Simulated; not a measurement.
**Band gap of GaN (honeycomb multilayer) from density functionals to GW**

Wanted: a ladder of band gaps for GaN (honeycomb multilayer), from density functionals to G0W0.

Calculated with an electronic-structure code; density functionals, hybrids and G0W0, plane waves, PAW.

### Step 1. Starting point

The cell holds 4 atoms: 2 Ga and 2 N. Its edges and angles: a = 3.267 Å, b = 3.267 Å, c = 28.100 Å, α = 90.0°, β = 90.0°, γ = 120.0°. Regions: layer 1 (GaN-hc), 2 atoms (1 Ga and 1 N); layer 2 (GaN-hc), 2 atoms (1 Ga and 1 N). Vacuum lies along c.

The structure was relaxed with PBE-D3(BJ). The runs that relaxed it are not among those shown. The Coulomb interaction is cut off across the vacuum.

The logs state that the PAW files were generated under PBE.

### Step 2. PBE on the 6×6×1 mesh

Levels along a band path and on the mesh show where this functional puts the band edges.

This step: DFT, PBE, plane waves, PAW; PAW set soft_1.

Input file input.yaml:

```yaml
crystal:
  lattice:
    - [3.2666589808, 0.0, 0.0]
    - [-1.6333294904, 2.8290096629, 0.0]
    - [0.0, 0.0, 28.1]
  atoms:
    - { symbol: Ga, position: [0.3333333333, 0.6666666667, 0.4589576017] }
    - { symbol: "N", position: [0.6666666667, 0.3333333333, 0.456421385] }
    - { symbol: Ga, position: [0.6666666667, 0.3333333333, 0.5410423983] }
    - { symbol: "N", position: [0.3333333333, 0.6666666667, 0.543578615] }
  periodic: [true, true, false]
kpoints:
  mp_grid: { grid: [6, 6, 1] }
  band_path:
    path:
      - [0, 0, 0]
      - [0.5, 0, 0]
      - [0.3333333333333, 0.3333333333333, 0]
      - [0, 0, 0]
    npoints: 10
hamiltonian:
  xc: pbe
  pseudopotentials: { kind: paw, paw: { folder: soft_1 } }
scf:
  occupations: { method: fermi_dirac, width: 0.02 }
  n_extra_bands: 5
output:
  eigenvalues: true
  write_density: true
  write_potential: true
  elf: true
  volumetric_format: npy
```

On the command line:

```console
> dft run input.yaml --threads 4 --pin off --max-ram 17510MiB --backend cpu --events-out ev --progress --plain --runs-dir out
```

Numbers of over 12 decimals in the logs are rounded to 6 here.

Output:

```text
scf.n_extra_bands = 5 over 18 filled bands (N_el = 36.0): the run solves 23 bands
Engine: dft, aarch64-unknown-linux-gnu
Pseudopotentials: kind: paw
Pseudopotential: Ga, paw, valence charge 13, recommended cutoff 420 eV (normal), soft_1/Ga.paw
Pseudopotential: N, paw, valence charge 5, recommended cutoff 420 eV (normal), soft_1/N.paw
Functional definition: PBE
  parameter kappa = 0.804
  parameter beta = 0.066725
  exchange = pbe_x(kappa = kappa, mu = beta*pi^2/3)
  correlation = pbe_c(beta = beta)
Crystal: 4 atoms, lattice volume = 259.684 Å³
Basis set: ecut = 420 eV, 5169 PW (Γ)
Bands: 23, of which v1, the nominal top of the filled ones, is band 18 counted from 1 (17 counted from 0)
Symmetry: 12 space group operations
Space group: P-3m1 (ITA 164), of the structure as read, at distance tolerance 6.4e-5 Å
k-points: 7 of 36
Non-local potential: Ga, projectors of the file, l = 0: 2, l = 1: 2, l = 2: 3, l = 3: 1
Non-local potential: N, projectors of the file, l = 0: 2, l = 1: 2, l = 2: 1
PAW form: soft (Blöchl's): semilocal exchange-correlation on the pseudo side does not see the compensation charge
PAW one-centre angular grid: Ga, 590 points (default); XC on 64 Gauss nodes
PAW one-centre angular grid: N, 110 points (default); XC on 64 Gauss nodes
Initial density: superposition of atomic densities (neutral atoms: chi_scale 0, normalization atom)
Initial wavefunctions: pseudopotential atomic-orbital guess
Functional: x = pbe(κ = 0.804, μ = 0.219515), c = pbe(β = 0.066725)
SCF iter   1: F=—  HF=-8339.372227 eV  |F-HF|=—  |Δ(HF+E_count)|=         —  Δρ=7.25e-2  dr2=1.67e1  ethr=3.10e-3  ⟨swp⟩=10.1  Hψ=1036  notcnv=0
preconditioner: auto → none  [insulator: Δε(μ)=3.920 eV  Ē_g=15.917 eV  σ=0.020 eV  W_gap=1.00  n_scr=16 (ndim 8)  ℏωp=13.8 eV  f_vac=0.756  D(μ)=0.00/eV (n_scr^D=0)  ε∞_Penn≈1.8]
SCF iter   2: F=—  HF=-8336.012610 eV  |F-HF|=—  |Δ(HF+E_count)|=    3.36e0  Δρ=4.93e-2  dr2=5.14e0  ethr=3.10e-3  ⟨swp⟩=4.3  Hψ=473  notcnv=0  defer=7
SCF iter   3: F=—  HF=-8334.674030 eV  |F-HF|=—  |Δ(HF+E_count)|=    1.34e0  Δρ=1.19e-2  dr2=1.96e-1  ethr=3.10e-3  ⟨swp⟩=3.4  Hψ=426  notcnv=0  defer=7
SCF iter   4: F=—  HF=-8334.710954 eV  |F-HF|=—  |Δ(HF+E_count)|=   3.69e-2  Δρ=4.20e-3  dr2=1.51e-1  ethr=5.44e-4  ⟨swp⟩=5.3  Hψ=472  notcnv=0  defer=7
SCF iter   5: F=—  HF=-8334.661856 eV  |F-HF|=—  |Δ(HF+E_count)|=   4.91e-2  Δρ=1.25e-3  dr2=7.23e-3  ethr=4.19e-4  ⟨swp⟩=4.6  Hψ=404  notcnv=0  defer=7
SCF iter   6: F=—  HF=-8334.659767 eV  |F-HF|=—  |Δ(HF+E_count)|=   2.09e-3  Δρ=3.93e-4  dr2=4.12e-4  ethr=2.01e-5  ⟨swp⟩=3.7  Hψ=406  notcnv=0  defer=7
SCF iter   7: F=—  HF=-8334.659844 eV  |F-HF|=—  |Δ(HF+E_count)|=   7.62e-5  Δρ=3.42e-4  dr2=5.97e-4  ethr=1.14e-6  ⟨swp⟩=3.6  Hψ=409  notcnv=0  defer=7
SCF iter   8: F=—  HF=-8334.659622 eV  |F-HF|=—  |Δ(HF+E_count)|=   2.21e-4  Δρ=4.75e-5  dr2=5.73e-6  ethr=1.14e-6  ⟨swp⟩=2.9  Hψ=317  notcnv=0  defer=7
SCF iter   9: F=—  HF=-8334.659625 eV  |F-HF|=—  |Δ(HF+E_count)|=   3.00e-6  Δρ=8.28e-6  dr2=2.61e-7  ethr=1.59e-8  ⟨swp⟩=3.0  Hψ=348  notcnv=0  defer=7
SCF iter  10: F=-8334.659625 eV  HF=-8334.659625 eV  |F-HF|=2.03e-9  |Δ(HF+E_count)|=   1.18e-7  Δρ=7.52e-7  dr2=1.53e-9  ethr=2.78e-10  ⟨swp⟩=15.6  Hψ=865  notcnv=0
SCF 1 converged in 10 iterations: F = -8334.659625 eV  dr2 = 1.53e-9
[...]
NSCF: frozen V_eff on 31 k-points
WARN: The output density's exchange-correlation potential varies sharply where the density is thin. Do not read a vacuum level from v_tot or v_xc, or from such a field of the output density. On a cell that repeats whose density bears no net charge and no dipole along the vacuum's axis use v_es (v_loc + v_h of the components); under efield.dipole_correction with no amplitude use v_es + v_field, which holds any externa [...]
SCF converged after 10 iterations
Free energy (F): -8334.659625 eV
Harris-Foulkes:  -8334.659625 eV  (|F-HF|=2.03e-9)
Internal energy: -8334.659625 eV  (E = F + TS)
E sigma→0 (E₀):  -8334.659625 eV
Fermi energy:    -4.322500 eV
--- Per-component energies (eV) ---
  E_band       = -547.223430
  E_kinetic    = 478.836558
  E_local      = -73914.500455  (includes V_loc(G=0)·N_el)
  E_nonlocal   = -110.378039
  E_hartree    = 37063.869965
  E_xc         = -243.336410
  E_vxc        = -259.951013  (∫ρ·V_xc dr)
  E_paw        = -4247.383656  (= ΣΔE_a)
  E_vpaw       = -868.970787  (= ΣTr[D̂ρ^β])
  E_aug_tail   = 0.001391  (compensation charges beyond the density's cutoff)
  E_ewald      = 32638.231022
  E_smearing   = -0.000000  (= −TS)
  E_closure    = 0.000000  (closes the sum)
  Σ components = -8334.659625   (vs F -8334.659625, Δ=0.00e0)
--- Band table (eV; the first three rows and the last of 7) ---
  k-point 0: bands = [... 14 lower, -6.2516, -6.2516, -5.6725, -5.6725, -3.2904, -1.6961 (-1.6960°), -0.5524 (-0.5553°), -0.2365, ... 1 higher]
  k-point 1: bands = [... 14 lower, -7.3363, -6.7954, -6.0793, -5.7244, -1.9285, -1.0085 (-1.0085°), 0.0929 (0.0891°), 0.3227, ... 1 higher]
  k-point 2: bands = [... 14 lower, -7.8029, -7.6975, -6.8247, -5.4283, -0.9581, -0.4908, 0.4890 (0.4891°), 1.4897, ... 1 higher]
  k-point 6: bands = [... 14 lower, -10.3622, -9.0111, -6.0216, -6.0216, 0.6992, 0.6992, 2.4330, 2.5477, ... 1 higher]
  ° read free of the cell's end (the report's vacuum.weakly_bound_levels)
```

The job ended after 1.7 s (4 threads of Arm Neoverse V2, shared host; peak memory 0.52 GiB; 6.2 s of CPU time).

Numbers from this step:

| Item | Value |
| --- | --- |
| filled bands | 18 |
| gap | 2.041 eV |
| valence top at | k = (0.200, 0.200, 0.000) |
| conduction bottom at | Γ |
| least direct gap | 2.382 eV |
| cell height | 28.10 Å |
| thickness between outer atoms | 2.449 Å |
| ionisation potential (top face) | 5.331 eV |
| electron affinity (top face) | 3.290 eV |

Over mesh and path the gap is 2.041 eV, from k = (0.200, 0.200, 0.000) to k = Γ. The least direct gap found is 2.382 eV, at k = Γ. On the 6×6×1 mesh alone the same run gives 2.104 eV, so that mesh misses an edge of PBE: 2.104 − 2.041 = +0.063 eV. The program's warnings for this run: xc potential rough in thin density.

### Step 3. PBE+SOC on the 6×6×1 mesh

This run has two-component orbitals with spin-orbit coupling.

This step: DFT, PBE with spin-orbit coupling, plane waves, PAW; PAW set soft_1.

Input file input.yaml:

```yaml
crystal:
  lattice:
    - [3.2666589808, 0.0, 0.0]
    - [-1.6333294904, 2.8290096629, 0.0]
    - [0.0, 0.0, 28.1]
  atoms:
    - { symbol: Ga, position: [0.3333333333, 0.6666666667, 0.4589576017] }
    - { symbol: "N", position: [0.6666666667, 0.3333333333, 0.456421385] }
    - { symbol: Ga, position: [0.6666666667, 0.3333333333, 0.5410423983] }
    - { symbol: "N", position: [0.3333333333, 0.6666666667, 0.543578615] }
  periodic: [true, true, false]
kpoints:
  mp_grid: { grid: [6, 6, 1] }
  band_path:
    path:
      - [0.0, 0.0, 0.0]
      - [0.5, 0.0, 0.0]
      - [0.3333333333, 0.3333333333, 0.0]
      - [0.2, 0.2, 0.0]
    npoints: 1
hamiltonian:
  xc: pbe
  pseudopotentials: { kind: paw_fr, paw: { folder: soft_1 } }
scf:
  occupations: { method: fixed }
  n_extra_bands: 10
magnetization:
  noncollinear: true
  spin_orbit: true
output:
  eigenvalues: true
```

Output:

```text
[...]
non-collinear run that drives no moment, with spin-orbit: no starting moment large enough to seed its density (crystal.atoms[].spin), no starting occupations that ask for one, no magnetisation constraint and no magnetic field, so the semilocal B_xc is pinned to zero
Crystal: 4 atoms, lattice volume = 259.684 Å³
Basis set: ecut = 420 eV, 5169 PW (Γ)
Bands: 46, of which v1, the nominal top of the filled ones, is band 36 counted from 1 (35 counted from 0)
Symmetry: 12 space group operations + 12 with time reversal
[...]
k-points: 7 of 36
Projection manifold: j_resolved (fully-relativistic pseudo-atomic orbitals)
[...]
SCF iter   1: F=—  HF=-8339.530292 eV  |F-HF|=—  |Δ(HF+E_count)|=         —  Δρ=7.25e-2  dr2=1.67e1  dr2_m=0.00e0 (ungated)  ethr=3.10e-3  |M|=0.00e0 ∫|m|=0.00e0 μB  |m|>n=0.0e0 m-floor=0.0e0 τ_xc=0.0e0  β_m=0.30  ⟨swp⟩=6.3  Hψ=874  notcnv=0  defer=38
[...]
site 0: m = (+0.0000, +0.0000, +0.0000) μB, |m| = 0.0000 μB  (R = 0.78 Å)
  site 1: m = (+0.0000, +0.0000, +0.0000) μB, |m| = 0.0000 μB  (R = 0.78 Å)
  site 2: m = (+0.0000, +0.0000, +0.0000) μB, |m| = 0.0000 μB  (R = 0.78 Å)
  site 3: m = (+0.0000, +0.0000, +0.0000) μB, |m| = 0.0000 μB  (R = 0.78 Å)
Free energy (F): -8334.820066 eV
[...]
Internal energy: -8334.820066 eV  (E = F + TS)
E sigma→0 (E₀):  -8334.820066 eV
Fermi energy:    -5.395202 eV
[...]
--- Band table (eV; the first three rows and the last of 7) ---
  k-point 0: bands = [... 32 lower, -5.6773, -5.6773, -5.6692, -5.6692, -3.2906, -3.2906, -1.6963 (-1.6963°), -1.6963 (-1.6963°), ... 6 higher]
  k-point 1: bands = [... 32 lower, -6.0804, -6.0804, -5.7248, -5.7248, -1.9290, -1.9290, -1.0090 (-1.0090°), -1.0090 (-1.0090°), ... 6 higher]
  k-point 2: bands = [... 32 lower, -6.8259, -6.8259, -5.4287, -5.4287, -0.9592, -0.9592, -0.4915, -0.4915, ... 6 higher]
  k-point 6: bands = [... 32 lower, -6.0253, -6.0253, -6.0188, -6.0188, 0.6957, 0.6957, 0.6988, 0.6988, ... 6 higher]
  ° read free of the cell's end (the report's vacuum.weakly_bound_levels)
[key lines of the parts left out:]
SCF converged after 8 iterations
Magnetization: |M| = 0.0000 μB,  M = (+0.0000, +0.0000, +0.0000) μB
```

It took 6 s on 4 threads; peak memory 1 GiB; 23 s of CPU time.

Numbers from this step:

| Item | Value |
| --- | --- |
| gap | 2.041 eV |
| valence top at | k = (0.200, 0.200, 0.000) |
| conduction bottom at | Γ |
| least direct gap | 2.379 eV |
| cell height | 28.10 Å |
| thickness between outer atoms | 2.449 Å |
| ionisation potential (top face) | 5.331 eV |
| electron affinity (top face) | 3.290 eV |

Over mesh and listed points the gap is 2.041 eV, from k = (0.200, 0.200, 0.000) to k = Γ. The least direct gap found is 2.379 eV, at k = Γ. On the 6×6×1 mesh alone the same run gives 2.105 eV, so that mesh misses an edge of PBE+SOC: 2.105 − 2.041 = +0.064 eV. PBE+SOC against PBE: 2.041 − 2.041 = +0.000 eV, with the same mesh, set of files (read in its fully relativistic form for the spin-orbit run) and cutoff, and both edges at the same k points. The spin-orbit run sees mesh and listed points alone, so its gap is an upper bound: the coupling can move an edge off these points, and the change over the zone, its sign included where it is small, is not known.

### Step 4. HSE06 on the 6×6×1 mesh

HSE06 mixes in a quarter of exact exchange at short range.

This step: DFT, HSE06, plane waves, PAW; PAW set soft_1.

Edit input.yaml of step 3 so:

```diff
@@ -21,11 +21,12 @@
 hamiltonian:
-  xc: pbe
-  pseudopotentials: { kind: paw_fr, paw: { folder: soft_1 } }
+  xc: hse06
+  pseudopotentials: { kind: paw, paw: { folder: soft_1 } }
 scf:
   occupations: { method: fixed }
-  n_extra_bands: 10
-magnetization:
-  noncollinear: true
-  spin_orbit: true
+  n_extra_bands: 5
 output:
   eigenvalues: true
+  write_density: true
+  write_potential: true
+  elf: true
+  volumetric_format: npy
```

Output:

```text
[...]
davidson cushion auto → on  (no smearing: the cushion is to keep the highest requested band from converging to the state above it; pin scf.eigensolver.cushion to override)
Crystal: 4 atoms, lattice volume = 259.684 Å³
Basis set: ecut = 420 eV, 5169 PW (Γ)
Bands: 23, of which v1, the nominal top of the filled ones, is band 18 counted from 1 (17 counted from 0)
Symmetry: 12 space group operations
[...]
k-points: 7 of 36
[...]
k-point 0: bands = [... 14 lower, -6.9861, -6.9861, -6.3439, -6.3439, -2.7370, -1.0444, -0.2626, -0.0851, ... 1 higher]
  k-point 1: bands = [... 14 lower, -8.0654, -7.5620, -6.7739, -6.4182, -1.3966, -0.5122, 0.4918, 0.5790, ... 1 higher]
  k-point 2: bands = [... 14 lower, -8.6771, -8.5197, -7.5653, -6.1374, -0.3877, 0.1627, 1.0076, 1.9520, ... 1 higher]
  k-point 6: bands = [... 14 lower, -11.3640, -9.9152, -6.7776, -6.7776, 1.3837, 1.3837, 2.9943, 3.6256, ... 1 higher]
  the weakly bound empty levels are not read free of the cell's end (exact_exchange)
[key lines of the parts left out:]
Free energy (F): -8335.519721 eV
Fermi energy:    -6.092373 eV
```

The job ended after 36 s (4 threads; peak memory 3 GiB; 2.2 min of CPU time).

Numbers from this step:

```yaml
gap: 3.300 eV
valence_top_at: k = (0.200, 0.200, 0.000)
conduction_bottom_at: Γ
least_direct_gap: 3.607 eV
ionisation_potential_top_face: 6.037 eV
electron_affinity_top_face: 2.737 eV
exact_exchange_fraction: 0.25
```

Over mesh and listed points the gap is 3.300 eV, from k = (0.200, 0.200, 0.000) to k = Γ. The least direct gap found is 3.607 eV, at k = Γ. On the 6×6×1 mesh alone the same run gives 3.355 eV, so that mesh misses an edge of HSE06: 3.355 − 3.300 = +0.055 eV. HSE06 against PBE: 3.300 − 2.041 = +1.259 eV, with the same mesh, files and cutoff, and both edges at the same k points. The program's warnings for this run: xc potential rough in thin density.

### Step 5. G0W0@PBE, 6×6×1 mesh, 309 empty bands, screening to 65 eV, PAW set soft_1 files

G0W0 replaces the xc potential by a self-energy built once from the orbitals of the start. Levels are corrected in the window of bands that the input names, at points of the mesh.

This step: G0W0 on PBE, plane waves, PAW; PAW set soft_1.

Input file input.yaml:

```yaml
crystal:
  lattice:
    - [3.2666589808, 0.0, 0.0]
    - [-1.6333294904, 2.8290096629, 0.0]
    - [0.0, 0.0, 28.1]
  atoms:
    - { symbol: Ga, position: [0.3333333333, 0.6666666667, 0.4589576017] }
    - { symbol: "N", position: [0.6666666667, 0.3333333333, 0.456421385] }
    - { symbol: Ga, position: [0.6666666667, 0.3333333333, 0.5410423983] }
    - { symbol: "N", position: [0.3333333333, 0.6666666667, 0.543578615] }
  periodic: [true, true, false]
kpoints:
  mp_grid: { grid: [6, 6, 1] }
hamiltonian:
  xc: pbe
  pseudopotentials: { kind: paw, paw: { folder: soft_1 } }
scf:
  occupations: { method: fixed }
  convergence: { dr2_threshold: 1.0e-10 }
gw:
  n_empty_bands: 309
  ecut_chi: 65.0
  qp_bands: [v2, c2]
  qp_kpoints: band_edges
  screening: { model: contour_deformation }
```

Output:

```text
[...]
Crystal: 4 atoms, lattice volume = 259.684 Å³
Basis set: ecut = 420 eV, 5169 PW (Γ)
Bands: 22, of which v1, the nominal top of the filled ones, is band 18 counted from 1 (17 counted from 0)
Symmetry: 12 space group operations
[...]
k-points: 7 of 36
[...]
1    20     -1.0085    -8.2771    -2.9338   -12.3023  0.7948     0.1161     0.0830  root
[...]
6    17     -6.0216   -21.1646     3.2893   -17.1519  0.7429    -6.7590    -6.7449  root
     6    18     -6.0216   -21.1646     3.2893   -17.1519  0.7429    -6.7590    -6.7449  root
     6    19      0.6992    -6.7948    -3.7958   -11.5710  0.7807     1.7071     1.6796  root
     6    20      0.6992    -6.7948    -3.7958   -11.5710  0.7807     1.7071     1.6796  root
[key lines of the parts left out:]
SCF converged after 13 iterations
Free energy (F): -8334.659625 eV
Fermi energy:    -5.394707 eV
```

Run time: 41 s. Hardware: 4 threads; peak memory 1.6 GiB.

This step gave:

| Quantity | Value |
| --- | --- |
| bands summed | 327 |
| plane waves in the screening matrix | 301 |
| G0W0 gap over the corrected points | 3.707 eV |
| k of the valence top | 0.1667, 0.1667, 0 |
| k of the conduction bottom | 0, 0, 0 |
| starting gap on the mesh | 2.104 eV |
| Z at the valence top | 0.7481 |
| Z at the conduction bottom | 0.8033 |
| least direct G0W0 gap over the corrected points | 3.987 eV |

Over all 7 irreducible mesh points the G0W0 gap is 3.707 eV, from k = (0.167, 0.167, 0.000) to k = Γ. The PBE gap of this run on the mesh is 2.104 eV. The two states that bound the G0W0 gap lie that far apart at the start, so the correction of the gap is 3.707 − 2.104 = +1.603 eV.

### Step 6. The ladder

Each gap is the least one over the points named; times are wall times on shared hosts, not benchmarks. A G0W0 time includes the run's own self-consistent start. Runs with listed points see these and the mesh alone, so an edge that moves elsewhere is missed. Rows marked * are further runs, not shown as steps, whose inputs differ from the G0W0 step on the same start in the columns given; solver thresholds can differ too.

| level | mesh | files, cutoff | bands summed, screening | points | gap (eV) | valence top | conduction bottom | least direct gap (eV) | time |
| --- | --- | --- | --- | --- | --- | --- | --- | --- | --- |
| PBE | 6×6×1 | soft_1 PAW, 420 eV | - | mesh and path | 2.041 | (0.200, 0.200, 0.000) | Γ | 2.382 | 1.7 s |
| PBE+SOC | 6×6×1 | soft_1 PAW, 420 eV | - | mesh and listed points | 2.041 | (0.200, 0.200, 0.000) | Γ | 2.379 | 6 s |
| HSE06 | 6×6×1 | soft_1 PAW, 420 eV | - | mesh and listed points | 3.300 | (0.200, 0.200, 0.000) | Γ | 3.607 | 36 s |
| G0W0@PBE* | 6×6×1 | soft_1 PAW, 420 eV | 145, 36 eV | all 7 irreducible mesh points | 3.601 | (0.167, 0.167, 0.000) | Γ | 3.867 | 12 s |
| G0W0@PBE | 6×6×1 | soft_1 PAW, 420 eV | 327, 65 eV | all 7 irreducible mesh points | 3.707 | (0.167, 0.167, 0.000) | Γ | 3.987 | 41 s |

### Step 7. What came out

```json
{
  "PBE, over mesh and path": "2.041 eV",
  "PBE+SOC, over mesh and listed points": "2.041 eV",
  "HSE06, over mesh and listed points": "3.300 eV",
  "G0W0@PBE (327 bands, 6×6×1), over all 7 irreducible mesh points": "3.707 eV",
  "known limits": "finite bands, screening cutoff and k mesh; no spin-orbit coupling in G0W0; d shells not analysed; screening cutoff under 40 eV in some runs"
}
```

What this shows: The rows run from 2.041 eV (PBE) to 3.707 eV (G0W0@PBE (327 bands, 6×6×1)). They differ in bands and screening cutoff of G0W0 and the points over which the gap was sought as well as in level, so only pairs that share these are like for like. PBE+SOC against PBE: 2.041 − 2.041 = +0.000 eV, with the same mesh, set of files (read in its fully relativistic form for the spin-orbit run) and cutoff, and both edges at the same k points. The spin-orbit run sees mesh and listed points alone, so its gap is an upper bound: the coupling can move an edge off these points, and the change over the zone, its sign included where it is small, is not known. HSE06 against PBE: 3.300 − 2.041 = +1.259 eV, with the same mesh, files and cutoff, and both edges at the same k points. G0W0@PBE (327 bands, 6×6×1) moves the gap of its own start on the mesh by 3.707 − 2.104 = +1.603 eV, between the same two levels. Over mesh and path, PBE puts the valence top at k = (0.200, 0.200, 0.000), where no G0W0 correction was computed. The G0W0 gap over the whole zone is therefore not known from this run; at its settings it can only be equal to or under the 3.707 eV found, and no correction is carried over from another point. For the start itself the gap is 2.041 eV over mesh and path and 2.104 eV on the mesh of the G0W0 run. What spin-orbit coupling does to the G0W0 levels was not computed, so no sum with the G0W0 gap is formed. For G0W0@PBE: from 145 bands and 36 eV to 327 bands and 65 eV the gap moves by 3.707 − 3.601 = +0.106 eV; bands and screening cutoff rise together, so their parts are not told apart. Two runs can't test a law of convergence, so the limit is not known. The G0W0 runs are scalar-relativistic. One-shot GW is known to converge slowly in bands for compounds with shallow d shells. The cell holds Ga; the filling of the d shell and its place against the gap were not analysed here. No pair of G0W0 runs that differ in the mesh alone is shown (6×6×1 is a supercell whose nearest images lie 20 Å apart), so the error from the mesh is not known here. G0W0 is shown with one set of atomic data (soft_1 PAW), so the error from the files is not known here. A screening cutoff under 40 eV is crude: G0W0@PBE with 145 bands at 36 eV.

[Paths, hosts, dates, memory and timing lines, banners, echoed tables and standing remarks are left out of the program output.]

[Logs are printed without paths, hosts, clocks, repeated set-up lines and the standing remarks that a program may print on its own settings, such as how far it seeks lower states.]

[Runs of the session that timed out or met a known fault of the program may be left out.]

[Cells called generated may have been cut or substituted from an entry of the Crystallography Open Database or the Materials Project.]

[Hosts, paths, dates, database ids (printed as entryN), source tags and the programs' standing remarks are cut or masked in the printed files.]
